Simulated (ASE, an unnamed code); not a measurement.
# BN(111) slab, H on both faces (150 atoms): support functions against a reference

Wanted: errors and times of a linear-scaling basis for BN(111) slab, H on both faces (150 atoms). A setting counts as converged where the r.m.s. difference of forces stays under 1 % of the r.m.s. force.

Program: the unnamed code. Level of theory: Kohn-Sham DFT, PBEsol, PAW (set soft_2), plane waves. Results are calculated unless marked as measured.

## (1) The structure

The cell holds 150 atoms: 50 B, 50 N and 50 H. Cell: a = 12.784 Å, b = 12.784 Å, c = 16.820 Å, α = 90.0°, β = 90.0°, γ = 60.0°. It derives from BN (zinc-blende). Zinc-blende BN (a = 3.616 Å), (111) slab of 4 atomic planes, 5 x 5 surface cells, H on the broken bonds of both faces, 12 Å of vacuum; displaced by a Gaussian of 0.02 Å. Regions: slab, 100 atoms (50 B and 50 N); hydrogen, 50 atoms (50 H). Vacuum lies along c.

Before any run, some limits are plain. Beside vacuum, support functions can miss their usual error bounds without a warning. Sampling is at Γ alone, for a cell whose shortest periodic width is 11 Å.

## (2) Plane-wave single point

This run is the reference for what follows, at a cutoff of 420 eV.

Contents of input.yaml:

```yaml
crystal:
  lattice:
    - [12.78449, 0.0, 0.0]
    - [6.39225, 11.07169, 0.0]
    - [0.0, 0.0, 16.81962]
  atoms:
    - { symbol: B, position: [0.1295, 0.13885, 0.44962] }
    - { symbol: "N", position: [0.00049, 0.99988, 0.41839] }
    - { symbol: B, position: [0.06795, 0.0644, 0.57383] }
    - { symbol: "N", position: [0.13342, 0.13304, 0.54183] }
    - { symbol: B, position: [0.13549, 0.33168, 0.44454] }
    - { symbol: "N", position: [0.00255, 0.19823, 0.41733] }
    - { symbol: B, position: [0.06745, 0.26508, 0.57352] }
    - { symbol: "N", position: [0.13165, 0.33586, 0.54423] }
    - { symbol: B, position: [0.13483, 0.53376, 0.44843] }
    - { symbol: "N", position: [0.00126, 0.39914, 0.41835] }
    - { symbol: B, position: [0.06411, 0.46793, 0.57096] }
    - { symbol: "N", position: [0.13317, 0.53404, 0.54204] }
    - { symbol: B, position: [0.13143, 0.73184, 0.44868] }
    - { symbol: "N", position: [0.00056, 0.60199, 0.41824] }
    - { symbol: B, position: [0.06689, 0.66792, 0.5743] }
    - { symbol: "N", position: [0.1325, 0.73302, 0.54149] }
    - { symbol: B, position: [0.13799, 0.93402, 0.45051] }
    - { symbol: "N", position: [0.99962, 0.80424, 0.4167] }
    - { symbol: B, position: [0.06638, 0.86497, 0.57414] }
    - { symbol: "N", position: [0.13609, 0.93145, 0.54499] }
    - { symbol: B, position: [0.33201, 0.13536, 0.44839] }
    - { symbol: "N", position: [0.20005, 0.00016, 0.41886] }
    - { symbol: B, position: [0.26431, 0.06763, 0.57191] }
    - { symbol: "N", position: [0.33302, 0.13296, 0.53895] }
    - { symbol: B, position: [0.33303, 0.33429, 0.44883] }
    - { symbol: "N", position: [0.2025, 0.19832, 0.41654] }
    - { symbol: B, position: [0.26427, 0.2681, 0.57344] }
    - { symbol: "N", position: [0.33569, 0.33328, 0.54273] }
    - { symbol: B, position: [0.33013, 0.53456, 0.44768] }
    - { symbol: "N", position: [0.20125, 0.39965, 0.41719] }
    - { symbol: B, position: [0.26466, 0.46803, 0.57231] }
    - { symbol: "N", position: [0.33209, 0.53236, 0.54106] }
    [... 112 atom lines left out ...]
    - { symbol: H, position: [0.79773, 0.3997, 0.36007] }
    - { symbol: H, position: [0.86591, 0.46391, 0.64473] }
    - { symbol: H, position: [0.80202, 0.59936, 0.35637] }
    - { symbol: H, position: [0.8659, 0.66933, 0.64388] }
    - { symbol: H, position: [0.79874, 0.79905, 0.35551] }
    - { symbol: H, position: [0.86581, 0.86788, 0.64574] }
kpoints:
  mp_grid: { grid: [1, 1, 1] }
hamiltonian:
  xc: pbesol
scf:
  occupations: { method: fermi_dirac, width: 0.025 }
output:
  forces: true
  populations: true
  dos:
    method: { smearing: { sigma: 0.15 } }
    de: 0.1
    projected:
      site_lists:
        B: [B]
        H: [H]
        "N": ["N"]
        hydrogen: [100, 101, 102, 103, 104, 105, 106, 107, 108, 109, 110, 111, 112, 113, 114, 115, 116, 117, 118, 119, 120, 121, 122, 123, 124, 125, 126, 127, 128, 129, 130, 131, 132, 133, 134, 135, 136, 137, 138, 139, 140, 141, 142, 143, 144, 145, 146, 147, 148, 149]
  eigenvalues: true
  write_density: true
  write_potential: true
  volumetric_format: npy
```

The run is started by

```console
$ dft run input.yaml --threads 8 --pin off --max-ram 15872MiB --backend cpu --events-out ev --progress --plain --runs-dir out
```

Numbers of over 12 decimals in the logs are rounded to 6 here.

Log:

```text
Engine: dft, aarch64-unknown-linux-gnu
Pseudopotentials: kind: paw
Pseudopotential: B, paw, valence charge 3, recommended cutoff 420 eV (normal), B.paw
Pseudopotential: N, paw, valence charge 5, recommended cutoff 420 eV (normal), N.paw
Pseudopotential: H, paw, valence charge 1, recommended cutoff 420 eV (normal), H.paw
[... 3 lines on functional and potentials left out ...]
Crystal: 150 atoms, lattice volume = 2380.748 Å³
Basis set: ecut = 420 eV, 46521 PW (Γ), exchange–correlation on 180×180×240 points (8 copies of the dense FFT grid, shifted against one another)
Bands: 375, of which v1, the nominal top of the filled ones, is band 225 counted from 1 (224 counted from 0)
Symmetry: 1 space group operations
Space group: P1 (ITA 1), of the structure as read, at distance tolerance 1.3e-4 Å
k-points: 1
[... 9 lines on functional and potentials left out ...]
Initial density: superposition of atomic densities (neutral atoms: chi_scale 0, normalization atom), corrected by the library's trained network
Initial wavefunctions: pseudopotential atomic-orbital guess
Functional: x = pbesol(κ = 0.804, μ = 0.123457), c = pbesol(β = 0.046)
SCF iter   1: F=—  HF=-27454.300960 eV  |F-HF|=—  |Δ(HF+E_count)|=         —  Δρ=8.11e-3  dr2=5.63e0  ethr=1.77e-3  ⟨swp⟩=9.0  Hψ=2259  notcnv=0  defer=106
preconditioner: auto → Resta (q_TF=auto, 2.067 Å⁻¹)  ε∞=2.1  [insulator: Δε(μ)=1.908 eV  Ē_g=15.616 eV  σ=0.025 eV  W_gap=1.00  n_scr=340 (ndim 8)  ℏωp=16.1 eV  f_vac=0.579  D(μ)=0.00/eV (n_scr^D=0)  ε∞_Penn≈2.1  vacuum switching on, ρ_ref=1.8e-2 e/Å³]
SCF iter   2: F=—  HF=-27452.864128 eV  |F-HF|=—  |Δ(HF+E_count)|=    1.44e0  Δρ=4.90e-3  dr2=3.75e-1  ethr=1.25e-3  ⟨swp⟩=2.0  Hψ=504  notcnv=0  defer=137
SCF iter   3: F=—  HF=-27452.821648 eV  |F-HF|=—  |Δ(HF+E_count)|=   4.25e-2  Δρ=2.12e-3  dr2=6.23e-2  ethr=8.34e-5  ⟨swp⟩=2.0  Hψ=414  notcnv=0  defer=143
SCF iter   4: F=—  HF=-27452.823132 eV  |F-HF|=—  |Δ(HF+E_count)|=   1.48e-3  Δρ=6.46e-4  dr2=9.63e-3  ethr=1.39e-5  ⟨swp⟩=2.0  Hψ=430  notcnv=0  defer=143
SCF iter   5: F=—  HF=-27452.821579 eV  |F-HF|=—  |Δ(HF+E_count)|=   1.55e-3  Δρ=1.54e-4  dr2=7.44e-4  ethr=2.14e-6  ⟨swp⟩=2.0  Hψ=438  notcnv=0  defer=143
SCF iter   6: F=—  HF=-27452.821721 eV  |F-HF|=—  |Δ(HF+E_count)|=   1.42e-4  Δρ=5.71e-5  dr2=1.08e-4  ethr=1.65e-7  ⟨swp⟩=3.0  Hψ=516  notcnv=0  defer=143
SCF iter   7: F=—  HF=-27452.821726 eV  |F-HF|=—  |Δ(HF+E_count)|=   4.40e-6  Δρ=1.87e-5  dr2=7.42e-6  ethr=2.41e-8  ⟨swp⟩=2.0  Hψ=415  notcnv=0  defer=143
SCF iter   8: F=—  HF=-27452.820575 eV  |F-HF|=—  |Δ(HF+E_count)|=   1.15e-3  Δρ=5.56e-6  dr2=6.57e-7  ethr=1.65e-9  ⟨swp⟩=2.0  Hψ=600  notcnv=0  defer=143
SCF iter   9: F=-27452.820575 eV  HF=-27452.820575 eV  |F-HF|=2.91e-8  |Δ(HF+E_count)|=   4.67e-7  Δρ=1.78e-6  dr2=8.46e-8  ethr=2.22e-11  ⟨swp⟩=41.0  Hψ=4947  notcnv=0
SCF 1 converged in 9 iterations: F = -27452.820575 eV  dr2 = 8.46e-8
  greatest PAW one-centre occupation: 0.798 electrons in one spin orbital (limit 2), on the N atom at site 49 (counted from 0), in its partial waves of l = 0
WARN: The output density's exchange-correlation potential varies sharply where the density is thin. Do not read a vacuum level from v_tot or v_xc, or from such a field of the output density. On a cell that repeats whose density bears no net charge and no dipole along the vacuum's axis use v_es (v_loc + v_h of the components); [...]
SCF converged after 9 iterations
Free energy (F): -27452.820575 eV
Harris-Foulkes:  -27452.820575 eV  (|F-HF|=2.91e-8)
Internal energy: -27452.820575 eV  (E = F + TS)
E sigma→0 (E₀):  -27452.820575 eV
Fermi energy:    0.161090 eV
--- Per-component energies (eV) ---
  E_band       = -3738.938420
  E_kinetic    = 9922.130825
  E_local      = -200222.981999  (includes V_loc(G=0)·N_el)
  E_nonlocal   = 2937.497121
  E_hartree    = 95561.753505
  E_xc         = -5058.504503
  E_vxc        = -6334.897354  (∫ρ·V_xc dr)
  E_paw        = -9956.151886  (= ΣΔE_a)
  E_vpaw       = -1164.123802  (= ΣTr[D̂ρ^β])
  E_aug_tail   = -0.060823  (compensation charges beyond the density's cutoff)
  E_ewald      = 79361.356696
  E_core_change = 2.140488  (= ΣΔE_core)
  E_smearing   = -0.000000  (= −TS)
  E_closure    = -0.000000  (closes the sum)
  Σ components = -27452.820575   (vs F -27452.820575, Δ=0.00e0)
--- Forces (eV/Å), atoms counted from 1 ---
  atom   1  B      1.03192744    -1.99087140     1.31054406
  atom   2  N      0.51496674     0.56281412    -0.18425903
  atom   3  B     -0.28842443     0.66370847    -1.13926284
  atom   4  N     -0.44537997     0.40732237    -1.81800362
  atom   5  B     -0.08265334     0.58158945     3.40781126
  atom   6  N     -0.88505101     1.05588027    -1.54131034
  atom   7  B      0.35025320     0.63250753     0.77451398
  atom   8  N      0.09770890    -0.99209055    -3.33223957
  atom   9  B     -0.51351988     0.01690275     1.55831972
  atom  10  N      0.03065098     0.20679631    -0.47965478
  atom  11  B      0.60727247    -0.00492086     2.14329614
  atom  12  N     -0.36092131     0.24905851    -2.12446463
  atom  13  B      0.97124651     0.96974610     1.20316990
  atom  14  N     -0.51765429    -0.43004764    -0.38015619
[...]
atom 149  H      0.17532460     0.05383089     0.35520788
  atom 150  H      0.10030455     0.02993628    -0.01091861
  max |Σ_I F_I| component: 1.11e-3 eV/Å
--- Band table (eV) ---
  k-point 0: bands = ["-21.2396", "-20.5811", "-20.5361", "-20.4648", [... 359 levels ...], "9.5424", "9.6020", "9.6123", "9.6677", "9.6871", "9.7171", "9.7486", "9.7782", "9.7973", "9.8151", "9.8348", "9.8475"]
--- Löwdin populations: 150 sites ---
  site symbol       q [e]
     0      B      2.6755
     1      N      5.3478
     2      B      2.9224
[...]
149      H      0.9342
  spilling = 0.006345 (of n_electrons = 450.000000)
```

Elapsed: 24 s, on 8 threads of Arm Neoverse V1, shared host; peak memory 2.9 GiB.

In the SCF lines HF is the Harris–Foulkes energy and dr2 the Hartree energy of the density residual, in eV; the loop may stop once dr2 is under the threshold and the program's other checks hold. Hψ counts applications of the Hamiltonian.

The program notes that the exchange-correlation potential is rough where the density is thin.

Read from the output:

- free energy: -27452.8206 eV
- free energy per atom: -183.0188 eV/atom
- SCF cycles: 9
- r.m.s. force component: 1.03 eV/Å
- longest force: 6.28 eV/Å
- Fermi energy: 0.1611 eV
- gap (highest filled to lowest empty level): 1.209 eV
- spilling of the projection: 0.006345

Length of the force by element:

```
element  coordination  atoms  mean length of the force (eV/Å)  spread   least  most
      B           all     50                             1.57   0.643   0.596  3.46
      H           all     50                            0.941    1.02  0.0955  6.10
      N           all     50                             1.88    1.10   0.477  6.28
```

Löwdin charges by element (they lack the spilled electrons, 0.019 e an atom on average):

```csv
element,coordination,atoms,mean charge (e),spread,least,most
B,all,50,0.196,0.120,0.0655,0.326
H,all,50,0.160,0.0902,0.0523,0.288
N,all,50,-0.300,0.0562,-0.397,-0.232
```

By region:

```csv
region,atoms,mean length of the force (eV/Å)
slab,100,1.72
hydrogen,50,0.941
```

Density of states as counts of states in windows of 1 eV (from the Fermi level), total and the larger projections:

| from (eV) | to (eV) | total | N p | B p | H s | hydrogen | B s |
| --- | --- | --- | --- | --- | --- | --- | --- |
| -14 | -12 | 0.0 | 0.0 | 0.0 | 0.0 | 0.0 | 0.0 |
| -12 | -11 | 4.7 | 2.8 | 0.7 | 0.3 | 0.3 | 0.6 |
| -11 | -10 | 34.2 | 20.6 | 5.9 | 2.5 | 2.5 | 3.9 |
| -10 | -9 | 35.6 | 22.7 | 3.3 | 4.9 | 4.9 | 3.3 |
| -9 | -8 | 23.1 | 14.8 | 5.3 | 0.7 | 0.7 | 1.4 |
| -8 | -7 | 37.4 | 23.0 | 6.6 | 1.8 | 1.8 | 4.8 |
| -7 | -6 | 31.0 | 17.8 | 6.7 | 2.6 | 2.6 | 2.2 |
| -6 | -5 | 48.9 | 30.8 | 13.2 | 2.0 | 2.0 | 2.1 |
| -5 | -4 | 30.7 | 20.9 | 8.3 | 0.7 | 0.7 | 0.6 |
| -4 | -3 | 27.2 | 19.0 | 5.0 | 0.7 | 0.7 | 1.3 |
| -3 | -2 | 11.1 | 8.2 | 2.8 | 0.0 | 0.0 | 0.0 |
| -2 | -1 | 48.4 | 15.1 | 16.6 | 14.0 | 14.0 | 1.7 |
| -1 | 0 | 17.5 | 5.4 | 6.0 | 5.3 | 5.3 | 0.7 |
| 0 | 1 | 2.0 | 0.4 | 0.1 | 0.6 | 0.6 | 0.0 |
| 1 | 2 | 12.0 | 1.8 | 0.7 | 4.0 | 4.0 | 0.1 |
| 2 | 3 | 2.6 | 0.3 | 0.1 | 0.9 | 0.9 | 0.0 |
| 3 | 4 | 22.6 | 1.6 | 2.2 | 6.0 | 6.0 | 0.1 |
| 4 | 5 | 15.7 | 0.7 | 1.6 | 1.2 | 1.2 | 0.1 |

Between -22 and -14 eV lie 100 more states.

The levels nearest the highest filled one (over half full), pooled over k-points and spins:

```
level less the highest filled one (eV)  occupation
                                -0.326           2
                                -0.288           2
                                -0.212           2
                                -0.134           2
                               -0.0538           2
                                     0           2
                                  1.21           0
                                  1.87           0
                                  1.94           0
                                  2.00           0
                                  2.00           0
                                  2.03           0
```

Planar average of the electrostatic potential energy along the normal, with the Fermi level as zero, after a running mean with a triangular window 4 Å wide at its base:

```
height (Å)  potential energy (eV)
       0.0                   4.16
       0.4                   3.91
       1.0                   3.56
       1.4                   3.31
       2.0                   2.96
       2.4                   2.70
       2.8                   2.44
       3.4                   2.07
       3.8                   1.73
       4.3                   1.06
       4.8                   0.32
       5.2                  -0.96
       5.7                  -3.71
       6.2                  -6.00
       6.7                  -8.63
       7.1                  -9.97
       7.6                 -10.45
       8.1                 -10.02
       8.5                  -9.45
       9.1                  -8.41
       9.5                  -6.89
      10.0                  -4.61
      10.5                  -1.03
      10.9                   1.67
      11.5                   4.62
      11.9                   5.79
      12.3                   6.26
      12.9                   6.40
      13.3                   6.26
      13.9                   5.96
      14.3                   5.70
      14.7                   5.45
      15.3                   5.11
      15.7                   4.85
      16.3                   4.51
      16.7                   4.25
```

Electrostatic potential energy in the ca plane at fractional y = 0.000, with atoms of N and H within 0.2 Å of it. With pseudopotentials it is smooth inside the atoms' cores, unlike the true potential.

Ten even steps from '0' (-33 eV) to '9' (7 eV), each cell a mean:
```
99999888888888743201588888999999999999999999
99999888888888888766678767899999999999999999
99999888888888888876678656799999999999999999
99999888888888766434788888899999999999999999
99999888888888600000588888999999999999999999
99999888888888755202688888899999999999999999
99999888888888888776678766799999999999999999
99999888888888888776678766799999999999999999
99999888888888755312688888899999999999999999
99999888888888600000588988999999999999999999
99999888888888766423688888899999999999999999
99999888888888888776678766789999999999999999
99999888888888888766678766799999999999999999
99999888888888744201688888899999999999999999
99999888888888611000588988999999999999999999
99999888888888877534688888899999999999999999
99999888888888888775678766799999999999999999
99999888888888887755678877899999999999999999
99999888888888733100588888999999999999999999
99999888888888722100588888999999999999999999
99999888888888877655678877899999999999999999
99999888888888888876678765789999999999999999
99999888888888877644788877899999999999999999
99999888888888711000588888999999999999999999
```
Columns run along c (16.8 Å; values clipped at the 3rd and 97th percentile), rows up along a (12.8 Å). Atoms in or near the plane, at fractional coordinates: N at (0.42, 0.00), N at (0.42, 0.20), N at (0.42, 0.40), N at (0.42, 0.60), N at (0.42, 0.80), H at (0.36, 0.00), H at (0.36, 0.20), H at (0.36, 0.40), H at (0.36, 0.60), H at (0.36, 0.80).

Valence density in the ca plane at fractional y = 0.000, with atoms of N and H within 0.2 Å of it. It is the smooth field of the valence electrons, not physical close to the nuclei.

Ten steps, logarithmic in the rise over the least value, from '0' (0.0 e/Å³) to '9' (3.6 e/Å³), each cell a mean:
```
00000000000001367899643444322100000000000000
00000000000000124566545676543210000000000000
00000000000000113455555777544210000000000000
00000000000001246787644555432110000000000000
00000000000001478999742333221100000000000000
00000000000001357898643454332100000000000000
00000000000000123566545676543210000000000000
00000000000000123466545676543210000000000000
00000000000001356898643454332100000000000000
00000000000001478999742333221100000000000000
00000000000001246788644555432110000000000000
00000000000000123455545777544210000000000000
00000000000000124566545676543210000000000000
00000000000001367898643444322100000000000000
00000000000001478999743333221100000000000000
00000000000000245787644565432210000000000000
00000000000000113455555776543210000000000000
00000000000000134677545666443210000000000000
00000000000001367899743343321100000000000000
00000000000001368899743343322100000000000000
00000000000000234677644566543210000000000000
00000000000000112455545677544210000000000000
00000000000000235677644565433210000000000000
00000000000001378999742333221100000000000000
```
Columns run along c (16.8 Å), rows up along a (12.8 Å). Atoms in or near the plane, at fractional coordinates: N at (0.42, 0.00), N at (0.42, 0.20), N at (0.42, 0.40), N at (0.42, 0.60), N at (0.42, 0.80), H at (0.36, 0.00), H at (0.36, 0.20), H at (0.36, 0.40), H at (0.36, 0.60), H at (0.36, 0.80).

Mean Löwdin charges: B +0.20, H +0.16, N -0.30 e (they miss 0.63 % of the electrons, so they add up to more than the cell's charge). Charges this small depend on the projection, at times even in sign. The potential slopes across the vacuum by 0.61 eV/Å: the slab bears a dipole, and with periodic images along the normal there is no flat vacuum level to read.

[end of part 1 of 2]

[Logs are printed without paths, hosts, clocks, repeated set-up lines and the standing remarks that a program may print on its own settings, such as how far it seeks lower states.]

[Hosts, paths, dates, database ids (printed as entryN), source tags and the programs' standing remarks are cut or masked in the printed files.]
